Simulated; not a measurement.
# The H-GeGe-H chair monolayer between two gates

How does the H-GeGe-H chair monolayer take up charge from its gate?

Method: plane-wave DFT, PBE-D3(BJ), built-in PAW.

## Step 1: Set-up

The cell holds 4 atoms: 2 H and 2 Ge. Its edges and angles: a = 3.960 Å, b = 3.960 Å, c = 38.620 Å, α = 90.0°, β = 90.0°, γ = 120.0°. Vacuum lies along c.

## Step 2: Relaxing the slab

The starting cell is a guess, so the in-plane lattice and the atoms are relaxed first, with the slab cut off from its images along the normal.

Contents of input.yaml:

```yaml
crystal:
  lattice:
    - [3.96, 0.0, 0.0]
    - [-1.98, 3.429460599, 0.0]
    - [0.0, 0.0, 38.6199999984]
  atoms:
    - { symbol: H, position: [0.6666666667, 0.3333333333, 0.4505437597] }
    - { symbol: Ge, position: [0.6666666667, 0.3333333333, 0.4896426722] }
    - { symbol: Ge, position: [0.3333333333, 0.6666666667, 0.5103573278] }
    - { symbol: H, position: [0.3333333333, 0.6666666667, 0.5494562403] }
  periodic: [true, true, false]
kpoints:
  mp_grid: { grid: [12, 12, 1] }
hamiltonian:
  xc: pbe
  dispersion: d3bj
scf:
  occupations: { method: fermi_dirac, width: 0.05 }
  convergence: { dr2_threshold: 1.0e-09 }
relax:
  f_tol: 0.004
  max_steps: 90
  cell: {}
output:
  write_potential: true
  write_density: true
  volumetric_format: npy
```

Launch:

```console
dft run input.yaml --threads 4 --pin off --max-ram 8192MiB --backend cpu --events-out ev --progress --plain --runs-dir out
```

Numbers of over 12 decimals in the logs are rounded to 6 here.

What it wrote:

```text
Warning: relax.cell: scf.convergence.dr2_threshold = 1e-9 eV is looser than the 2.09432417188e-10 eV advised for a relaxation that steers and ends on the stress (1e-10 eV for each atom of the cell: 4, times the square of relax.cell.stress_2d_tol = 0.05 N/m over 13.8 Å (the atoms' height at the walk's start and 5 Å past either face), 3.618e-2 GPa, over a crystal's default 0.05). What an SCF threshold leaves in a stress goes as its square root, and in the free energy as the threshold itself, and one threshold admits the most on a small cell: [figures from the program's tests cut] Set scf.convergence.dr2_threshold to 2.09432417188e-10 eV or tighter. [rest of the remark cut]
Engine: dft, aarch64-unknown-linux-gnu
Pseudopotentials: kind: paw
Pseudopotential: H, paw, valence charge 1, recommended cutoff 420 eV (normal), H.paw
Pseudopotential: Ge, paw, valence charge 14, recommended cutoff 420 eV (normal), Ge.paw
Functional definition: PBE
  parameter kappa = 0.804
  parameter beta = 0.066725
  exchange = pbe_x(kappa = kappa, mu = beta*pi^2/3)
  correlation = pbe_c(beta = beta)
Crystal: 4 atoms, lattice volume = 524.485 Å³
Basis set: ecut = 420 eV, 10365 PW (Γ), exchange–correlation on 54×54×540 points (8 copies of the dense FFT grid, shifted against one another)
Bands: 19, of which v1, the nominal top of the filled ones, is band 15 counted from 1 (14 counted from 0)
Symmetry: 12 space group operations
Space group: P-3m1 (ITA 164), of the structure as read, at distance tolerance 8.1e-5 Å
k-points: 19 of 144
Non-local potential: H, projectors of the file, l = 0: 2, l = 1: 1
Non-local potential: Ge, projectors of the file, l = 0: 2, l = 1: 2, l = 2: 3, l = 3: 1
PAW form: soft (Blöchl's): semilocal exchange-correlation on the pseudo side does not see the compensation charge
PAW one-centre angular grid: H, 110 points (default); XC on 64 Gauss nodes
PAW one-centre angular grid: Ge, 590 points (default); XC on 64 Gauss nodes
Initial density: superposition of atomic densities (neutral atoms: chi_scale 0, normalization atom), corrected by the library's trained network
Initial wavefunctions: pseudopotential atomic-orbital guess
Functional: x = pbe(κ = 0.804, μ = 0.219515), c = pbe(β = 0.066725)
SCF iter   1: F=—  HF=-8621.599801 eV  |F-HF|=—  |Δ(HF+E_count)|=         —  Δρ=5.60e-4  dr2=5.32e-3  ethr=1.77e-3  ⟨swp⟩=8.9  Hψ=2233  notcnv=0
preconditioner: auto → Resta (q_TF=auto, 1.694 Å⁻¹)  ε∞=1.3  [insulator: Δε(μ)=1.456 eV  Ē_g=9.332 eV  σ=0.050 eV  W_gap=1.00  n_scr=20 (ndim 8)  ℏωp=5.1 eV  f_vac=0.846  D(μ)=0.00/eV (n_scr^D=0)  ε∞_Penn≈1.3  vacuum switching on, ρ_ref=6.3e-3 e/Å³]
SCF iter   2: F=—  HF=-8621.597258 eV  |F-HF|=—  |Δ(HF+E_count)|=   2.54e-3  Δρ=3.40e-4  dr2=1.00e-3  ethr=1.77e-5  ⟨swp⟩=2.8  Hψ=916  notcnv=0
SCF iter   3: F=—  HF=-8621.597788 eV  |F-HF|=—  |Δ(HF+E_count)|=   5.30e-4  Δρ=1.05e-4  dr2=1.66e-4  ethr=3.35e-6  ⟨swp⟩=2.1  Hψ=697  notcnv=0
SCF iter   4: F=—  HF=-8621.598200 eV  |F-HF|=—  |Δ(HF+E_count)|=   4.11e-4  Δρ=4.03e-5  dr2=9.34e-6  ethr=5.52e-7  ⟨swp⟩=3.4  Hψ=755  notcnv=0
SCF iter   5: F=—  HF=-8621.598157 eV  |F-HF|=—  |Δ(HF+E_count)|=   4.28e-5  Δρ=7.14e-6  dr2=1.32e-7  ethr=3.11e-8  ⟨swp⟩=2.1  Hψ=691  notcnv=0
SCF iter   6: F=—  HF=-8621.598160 eV  |F-HF|=—  |Δ(HF+E_count)|=   3.25e-6  Δρ=1.66e-6  dr2=1.34e-8  ethr=4.39e-10  ⟨swp⟩=3.0  Hψ=762  notcnv=0
SCF iter   7: F=-8621.598160 eV  HF=-8621.598160 eV  |F-HF|=8.47e-9  |Δ(HF+E_count)|=   1.05e-7  Δρ=2.56e-7  dr2=2.88e-10  ethr=3.33e-12  ⟨swp⟩=9.7  Hψ=2892  notcnv=0
SCF 1 converged in 7 iterations: F = -8621.598160 eV  dr2 = 2.88e-10
  greatest PAW one-centre occupation: 0.998 electrons in one spin orbital (limit 2), on the Ge atom at site 2 (counted from 0), in its partial waves of l = 2
relax step   1: F+E_penalty+E_count = -8621.59816026 eV  Δ(F+E_penalty+E_count) = +0.000e0 eV  max|allowed force component| = 7.320e-1 eV/Å  Δτ_max = 0.0000 Å  P = +1.108 N/m  Ω = 524.485 Å³  fix = [c, alpha, beta]  reactions: c +0.000 N/m  (7 SCF iters, accepted)
Crystal: 4 atoms, lattice volume = 536.870 Å³
Basis set: ecut = 420 eV, 10569 PW (Γ), exchange–correlation on 54×54×540 points (8 copies of the dense FFT grid, shifted against one another)
Initial density: handed on by an earlier stage of this run
Initial wavefunctions: those handed on with the density
iter 1 solved again at ethr=2.24e-5 eV; its pass at ethr=3.10e-3 eV (dr2=6.72e-3 eV) is discarded
SCF iter   1: F=—  HF=-8621.637715 eV  |F-HF|=—  |Δ(HF+E_count)|=         —  Δρ=1.15e-3  dr2=6.75e-3  ethr=2.24e-5  ⟨swp⟩=2.1  Hψ=2332  notcnv=0
preconditioner: auto → Resta (q_TF=auto, 1.687 Å⁻¹)  ε∞=1.3  [insulator: Δε(μ)=1.232 eV  Ē_g=9.213 eV  σ=0.050 eV  W_gap=1.00  n_scr=20 (ndim 8)  ℏωp=5.1 eV  f_vac=0.850  D(μ)=0.00/eV (n_scr^D=0)  ε∞_Penn≈1.3  vacuum switching on, ρ_ref=6.2e-3 e/Å³]
SCF iter   2: F=—  HF=-8621.635919 eV  |F-HF|=—  |Δ(HF+E_count)|=   1.80e-3  Δρ=6.11e-4  dr2=1.16e-3  ethr=2.24e-5  ⟨swp⟩=2.1  Hψ=497  notcnv=0
SCF iter   3: F=—  HF=-8621.635681 eV  |F-HF|=—  |Δ(HF+E_count)|=   2.38e-4  Δρ=1.01e-4  dr2=8.56e-5  ethr=3.86e-6  ⟨swp⟩=3.0  Hψ=718  notcnv=0
SCF iter   4: F=—  HF=-8621.635557 eV  |F-HF|=—  |Δ(HF+E_count)|=   1.24e-4  Δρ=2.38e-5  dr2=1.84e-6  ethr=2.85e-7  ⟨swp⟩=2.4  Hψ=659  notcnv=0
SCF iter   5: F=—  HF=-8621.635559 eV  |F-HF|=—  |Δ(HF+E_count)|=   2.22e-6  Δρ=8.59e-6  dr2=2.07e-7  ethr=6.13e-9  ⟨swp⟩=2.5  Hψ=669  notcnv=0
SCF iter   6: F=—  HF=-8621.635560 eV  |F-HF|=—  |Δ(HF+E_count)|=   6.91e-7  Δρ=1.17e-6  dr2=6.42e-9  ethr=6.91e-10  ⟨swp⟩=2.2  Hψ=655  notcnv=0
SCF iter   7: F=-8621.635560 eV  HF=-8621.635560 eV  |F-HF|=2.76e-9  |Δ(HF+E_count)|=   1.14e-8  Δρ=1.57e-7  dr2=2.44e-10  ethr=3.33e-12  ⟨swp⟩=10.5  Hψ=2462  notcnv=0
SCF 2 converged in 7 iterations: F = -8621.635560 eV  dr2 = 2.44e-10
relax step   2: F+E_penalty+E_count = -8621.63555978 eV  Δ(F+E_penalty+E_count) = -3.740e-2 eV  max|allowed force component| = 1.915e-1 eV/Å  Δτ_max = 0.0321 Å  P = +0.679 N/m  Ω = 536.870 Å³  energy of the carried Pulay correction = -8.024e-4 eV  fix = [c, alpha, beta]  reactions: c +0.000 N/m  (7 SCF iters, accepted)
Crystal: 4 atoms, lattice volume = 546.855 Å³
Basis set: ecut = 420 eV, 10713 PW (Γ), exchange–correlation on 54×54×540 points (8 copies of the dense FFT grid, shifted against one another)
iter 1 solved again at ethr=2.12e-5 eV; its pass at ethr=3.10e-3 eV (dr2=6.36e-3 eV) is discarded
SCF iter   1: F=—  HF=-8621.643153 eV  |F-HF|=—  |Δ(HF+E_count)|=         —  Δρ=1.13e-3  dr2=6.27e-3  ethr=2.12e-5  ⟨swp⟩=1.8  Hψ=2300  notcnv=0
preconditioner: auto → Resta (q_TF=auto, 1.682 Å⁻¹)  ε∞=1.3  [insulator: Δε(μ)=1.102 eV  Ē_g=9.081 eV  σ=0.050 eV  W_gap=1.00  n_scr=20 (ndim 8)  ℏωp=5.0 eV  f_vac=0.848  D(μ)=0.00/eV (n_scr^D=0)  ε∞_Penn≈1.3  vacuum switching on, ρ_ref=6.0e-3 e/Å³]
SCF iter   2: F=—  HF=-8621.641605 eV  |F-HF|=—  |Δ(HF+E_count)|=   1.55e-3  Δρ=4.59e-4  dr2=7.59e-4  ethr=2.09e-5  ⟨swp⟩=2.4  Hψ=465  notcnv=0
SCF iter   3: F=—  HF=-8621.641523 eV  |F-HF|=—  |Δ(HF+E_count)|=   8.24e-5  Δρ=1.08e-4  dr2=3.88e-5  ethr=2.53e-6  ⟨swp⟩=3.3  Hψ=732  notcnv=0
SCF iter   4: F=—  HF=-8621.641427 eV  |F-HF|=—  |Δ(HF+E_count)|=   9.57e-5  Δρ=3.00e-5  dr2=2.61e-6  ethr=1.29e-7  ⟨swp⟩=2.2  Hψ=669  notcnv=0
SCF iter   5: F=—  HF=-8621.641430 eV  |F-HF|=—  |Δ(HF+E_count)|=   2.61e-6  Δρ=4.91e-6  dr2=1.21e-7  ethr=8.71e-9  ⟨swp⟩=2.4  Hψ=681  notcnv=0
SCF iter   6: F=—  HF=-8621.641430 eV  |F-HF|=—  |Δ(HF+E_count)|=   1.36e-7  Δρ=1.33e-6  dr2=8.71e-9  ethr=4.02e-10  ⟨swp⟩=2.2  Hψ=659  notcnv=0
SCF iter   7: F=-8621.641430 eV  HF=-8621.641430 eV  |F-HF|=8.42e-9  |Δ(HF+E_count)|=   7.59e-8  Δρ=1.72e-7  dr2=1.70e-10  ethr=3.33e-12  ⟨swp⟩=10.0  Hψ=2320  notcnv=0
SCF 3 converged in 7 iterations: F = -8621.641430 eV  dr2 = 1.70e-10
relax step   3: F+E_penalty+E_count = -8621.64142980 eV  Δ(F+E_penalty+E_count) = -5.870e-3 eV  max|allowed force component| = 7.953e-2 eV/Å  Δτ_max = 0.0302 Å  P = -0.123 N/m  Ω = 546.855 Å³  energy of the carried Pulay correction = -1.436e-3 eV  fix = [c, alpha, beta]  reactions: c -0.000 N/m  (7 SCF iters, accepted)
[...]
relax step   4: F+E_penalty+E_count = -8621.64309324 eV  Δ(F+E_penalty+E_count) = -1.663e-3 eV  max|allowed force component| = 9.263e-3 eV/Å  Δτ_max = 0.0137 Å  P = +0.000 N/m  Ω = 546.590 Å³  energy of the carried Pulay correction = -1.419e-3 eV  fix = [c, alpha, beta]  reactions: c +0.000 N/m  (7 SCF iters, accepted)
[...]
relax step   5: F+E_penalty+E_count = -8621.64310238 eV  Δ(F+E_penalty+E_count) = -9.146e-6 eV  max|allowed force component| = 1.714e-3 eV/Å  Δτ_max = 0.0004 Å  P = +0.003 N/m  Ω = 546.519 Å³  energy of the carried Pulay correction = -1.415e-3 eV  fix = [c, alpha, beta]  reactions: c +0.000 N/m  (4 SCF iters, accepted)
Basis set: ecut = 420 eV, 10713 PW (Γ), exchange–correlation on 60×60×540 points (8 copies of the dense FFT grid, shifted against one another)
Initial wavefunctions: pseudopotential atomic-orbital guess (no wavefunctions were taken with the density)
iter 1 solved again at ethr=6.12e-7 eV; its pass at ethr=3.10e-3 eV (dr2=1.84e-4 eV) is discarded
SCF iter   1: F=—  HF=-8621.613459 eV  |F-HF|=—  |Δ(HF+E_count)|=         —  Δρ=3.88e-4  dr2=3.58e-5  ethr=6.12e-7  ⟨swp⟩=4.2  Hψ=3467  notcnv=0
preconditioner: auto → Resta (q_TF=auto, 1.682 Å⁻¹)  ε∞=1.3  [insulator: Δε(μ)=1.104 eV  Ē_g=9.103 eV  σ=0.050 eV  W_gap=1.00  n_scr=20 (ndim 8)  ℏωp=5.0 eV  f_vac=0.847  D(μ)=0.00/eV (n_scr^D=0)  ε∞_Penn≈1.3  vacuum switching on, ρ_ref=6.0e-3 e/Å³]
SCF iter   2: F=—  HF=-8621.632733 eV  |F-HF|=—  |Δ(HF+E_count)|=   1.93e-2  Δρ=1.94e-4  dr2=6.99e-6  ethr=1.19e-7  ⟨swp⟩=2.8  Hψ=571  notcnv=0
SCF iter   3: F=—  HF=-8621.640758 eV  |F-HF|=—  |Δ(HF+E_count)|=   8.03e-3  Δρ=9.28e-5  dr2=2.95e-6  ethr=2.33e-8  ⟨swp⟩=3.0  Hψ=580  notcnv=0
SCF iter   4: F=—  HF=-8621.644502 eV  |F-HF|=—  |Δ(HF+E_count)|=   3.74e-3  Δρ=1.17e-5  dr2=2.15e-7  ethr=9.85e-9  ⟨swp⟩=3.2  Hψ=587  notcnv=0
SCF iter   5: F=—  HF=-8621.644637 eV  |F-HF|=—  |Δ(HF+E_count)|=   1.35e-4  Δρ=1.58e-6  dr2=8.16e-9  ethr=7.18e-10  ⟨swp⟩=3.1  Hψ=743  notcnv=0
SCF iter   6: F=-8621.644643 eV  HF=-8621.644643 eV  |F-HF|=2.38e-7  |Δ(HF+E_count)|=   5.32e-6  Δρ=3.46e-7  dr2=4.59e-10  ethr=3.33e-12  ⟨swp⟩=19.4  Hψ=3200  notcnv=0
SCF 6 converged in 6 iterations: F = -8621.644643 eV  dr2 = 4.59e-10
relax step   6: F+E_penalty+E_count = -8621.64464274 eV  Δ(F+E_penalty+E_count) = -1.540e-3 eV  max|allowed force component| = 2.177e-3 eV/Å  Δτ_max = 0.0000 Å  P = +0.012 N/m  Ω = 546.519 Å³  fix = [c, alpha, beta]  reactions: c +0.000 N/m  stress off target by 1.23e-2 N/m on what of the cell is left free  SCF on the basis re-selected at this cell (its energy is not comparable with the rows above)  (6 SCF iters)
basis re-selected at this cell: Δ(F+E_penalty+E_count) = -1.540e-3 eV, ΔP = +0.010 N/m vs the last step (what re-selecting the basis moved, of the pressure what is left beyond the Pulay correction that the steps carried, after the strain that the cell walked since its last selection, with what the two solves' SCF thresholds leave and, on support functions, any second-order correction that the steps lacked; it is no measure of the basis error at this ecutwfc). The dense FFT grid was sized anew with the basis: this SCF ran on 30×30×270 points, the steps before it on 27×27×270, so part of this shift can come from that change (see relax.cell in the input reference). [rest of the remark cut]
WARN: The output density's exchange-correlation potential varies sharply where the density is thin. Do not read a vacuum level from v_tot or v_xc, or from such a field of the output density. On a cell that repeats whose density bears no net charge and no dipole along the vacuum's axis use v_es (v_loc + v_h of the components); under efield.dipole_correction with no amplitude use v_es + v_field, which holds any externa [...]
SCF converged after 6 iterations
Free energy (F): -8621.644643 eV
Harris-Foulkes:  -8621.644643 eV  (|F-HF|=2.38e-7)
Internal energy: -8621.644642 eV  (E = F + TS)
E sigma→0 (E₀):  -8621.644643 eV
Entropy (-TS):   -0.000000 eV (-0.000 meV/atom)
Fermi energy:    -4.317316 eV
--- Per-component energies (eV) ---
  E_band       = -673.084034
  E_kinetic    = 248.390252
  E_local      = -55639.810503  (includes V_loc(G=0)·N_el)
  E_nonlocal   = 841.717369
  E_hartree    = 27328.822908
  E_xc         = -167.915809
  E_vxc        = -150.790994  (∫ρ·V_xc dr)
  E_paw        = -4042.456186  (= ΣΔE_a)
  E_vpaw       = -630.235251  (= ΣTr[D̂ρ^β])
  E_aug_tail   = -0.002005  (compensation charges beyond the density's cutoff)
  E_ewald      = 22809.945741
  E_disp       = -0.336408  (pairwise vdW)
  E_smearing   = -0.000000  (= −TS)
  E_closure    = -0.000000  (closes the sum)
  Σ components = -8621.644643   (vs F -8621.644643, Δ=0.00e0)
--- Forces (eV/Å), atoms counted from 1 ---
  atom   1  H      0.00000000    -0.00000000     0.00183522
  atom   2  Ge    -0.00000000     0.00000000    -0.00217673
  atom   3  Ge    -0.00000000     0.00000000     0.00217673
  atom   4  H      0.00000000     0.00000000    -0.00183522
  max |Σ_I F_I| component: 3.69e-17 eV/Å
--- 2D stress c σ (N/m, compression-positive) ---
        0.012323       0.000000      -0.000000
        0.000000       0.012323      -0.000000
       -0.000000      -0.000000       0.000000
  P = ½ c Tr σ = 0.0123 N/m
--- Band table (eV; the first three rows and the last of 19) ---
  k-point 0: bands = [... 11 lower, -11.1336, -7.3954, -4.8938, -4.8938, -3.7816, -1.1172, -0.7431, -0.7431]
  k-point 1: bands = [... 11 lower, -11.1376, -7.3995, -5.7719, -5.0516, -2.9792, -1.0487, -0.9470, -0.4717]
  k-point 2: bands = [... 11 lower, -11.1789, -7.4252, -6.9063, -5.4137, -2.4462, -0.8797, -0.7391, 0.0840]
  k-point 18: bands = [... 11 lower, -13.3192, -8.1511, -7.9586, -7.9586, -0.5701, -0.3394, -0.3394, 1.9588]
  the weakly bound empty levels are not read free of the cell's end (no_gap_told)
--- Relaxed structure (5 steps of the walk, 5 accepted, 1 SCFs on fresh bases) ---
  F+E_penalty+E_count = -8621.64464274 eV   max|allowed force component| = 2.177e-3 eV/Å   (the final SCF, on the basis selected at the relaxed cell)
  cell:  # Å, volume = 546.5194 Å³
    - [4.042326, 0, 0]
    - [-2.021163, 3.500757, 0]
    - [0, 0, 38.6199999984]
  atoms:
    - { symbol: H, position: [0.666667, 0.333333, 0.450249] }
    - { symbol: Ge, position: [0.666667, 0.333333, 0.490392] }
    - { symbol: Ge, position: [0.333333, 0.666667, 0.509608] }
    - { symbol: H, position: [0.333333, 0.666667, 0.549751] }
```

Wall time 19 s (4 threads of Arm Neoverse V1, shared host); peak memory 0.9 GiB.

The steps of the relaxation:

```tsv
step	energy less that of the first step (eV)	largest force component (eV/Å)	volume (Å³)
1	0.0000	0.7320	524.49
2	-0.0374	0.1915	536.87
3	-0.0433	0.0795	546.85
4	-0.0449	0.0093	546.59
5	-0.0449	0.0017	546.52
6*	-0.0465	0.0022	546.52
```

Relaxation steps marked * repeat the geometry before them on a plane-wave basis chosen anew for their cell, so energy and pressure can jump there.

Forces are held to the 12 operations that the run works with; a distortion that breaks them can't arise in this run.

```tsv
cell as run	before	after	change
a (Å)	3.960	4.042	+2.1 %
b (Å)	3.960	4.042	+2.1 %
```

The atoms that moved most (Å, along periodic axes as changes of fractional coordinates times the final cell, across vacuum about the mean position):

```tsv
atom	dx	dy	dz	length
Ge3	0.000	0.000	-0.029	0.029
Ge2	0.000	0.000	0.029	0.029
H4	0.000	0.000	0.011	0.011
H1	0.000	0.000	-0.011	0.011
```

Final coordinates:

```xyz
4
Lattice="4.0423 0.0000 0.0000 -2.0212 3.5008 0.0000 0.0000 0.0000 38.6200" Properties=species:S:1:pos:R:3
H     2.0212    1.1669   17.3886
Ge    2.0212    1.1669   18.9389
Ge    0.0000    2.3338   19.6811
H     0.0000    2.3338   21.2314
```

The lattice constant a goes from 3.960 to 4.042 Å.

[end of part 1 of 3]

[Logs are printed without paths, hosts, clocks, repeated set-up lines and the standing remarks that a program may print on its own settings, such as how far it seeks lower states.]

[Hosts, paths, dates, database ids (printed as entryN), source tags and the programs' standing remarks are cut or masked in the printed files.]

[Maps of the electrostatic potential energy from the program leave out the sawtooth potential of an applied field or a dipole correction, so their vacuum need not be flat; planar profiles and work functions include it.]
